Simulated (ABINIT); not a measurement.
Computed results, one entry a study. Some values are withheld and marked by numbers in brackets.

**BeAgBr3 (Pm-3m): zone-centre phonons**

Symmetry: Pm-3m, No. 221, cubic system. The conventional cell has a = 4.896 Å, b = 4.896 Å, c = 4.896 Å, α = 90.00°, β = 90.00°, γ = 90.00°. Ag has 12 Br at 3.46 Å nearest. Be has 6 Br at 2.45 Å nearest. Nearest to Br lie 2 Be at 2.45 Å and 4 Ag at 3.46 Å. Farther neighbours and most contacts between anions are not listed.

| Property | Result |
| --- | --- |
| method | DFT PBE, scalar-relativistic, plane waves, PseudoDojo norm-conserving pseudopotentials |
| program | ABINIT 10.8.3 |
| settings of one run | cutoff 38 Ha, 6×6×6 k-mesh, nonlocal form spherical harmonics, fermi-dirac occupations, smearing width 0.01 Ha, q point (0, 0, 0), tolvrs 1.00e-10 |
| notes | The structure was built from a prototype and need not be the compound’s stable phase. These are harmonic frequencies: anharmonic shifts and widths and the lattice’s thermal expansion are left out. In a metal the frequencies hang on the k mesh and the smearing, most of all near Kohn anomalies. |
| space group after relaxation | Pm-3m |
| volume per atom | 23.5 Å³ |
| gap on the k-mesh | 0.376 eV |
| highest optical zone-centre mode (no LO-TO term) | [1] |
| lowest optical zone-centre mode | -286.9 cm⁻¹ |
| imaginary optical modes at the zone centre (no q mesh in this session) | yes |

Fill in the bracketed values.

[1] highest optical zone-centre mode (no LO-TO term) (BeAgBr3): 133.2 cm⁻¹. At the PBE level the optical modes of BeAgBr3 (Pm-3m) at the zone centre run from 287i to 133 cm⁻¹, so the structure is a saddle point, with 9 modes beyond 10i cm⁻¹ there.

Wall times in the study that this comes from, which may hold more runs than are used here (ABINIT, PBE, BeAgBr3, 5 atoms), on shared hosts:

| run | k-mesh | cutoff | hardware | runs | wall time |
| --- | --- | --- | --- | --- | --- |
| single point | 4×4×4 | 38 Ha | 4 MPI ranks of Arm Neoverse V1 | 1 | 34 s |
| relax cell and atoms | 4×4×4 | 38 Ha | 4 MPI ranks of Arm Neoverse V1 | 2 | 61 s to 4.4 min each |
| relax cell and atoms | 6×6×6 | 47 Ha | 4 MPI ranks of Arm Neoverse V1 | 1 | 5.3 min |
| single point | 6×6×6 | 38 Ha | 4 MPI ranks of Arm Neoverse V1 | 1 | 88 s |
| zone-centre linear response | 6×6×6 | 38 Ha | 4 MPI ranks of Arm Neoverse V1 | 1 | 11 min |
| zone-centre analysis | 6×6×6 | 38 Ha | 1 thread of Arm Neoverse V1 | 2 | 0.5 to 0.52 s each |

Each time is that of one step. Some steps read the files of earlier runs, which need not all be listed here.

[Hosts, paths, dates, database ids (printed as entryN), source tags and the programs' standing remarks are cut or masked in the printed files.]
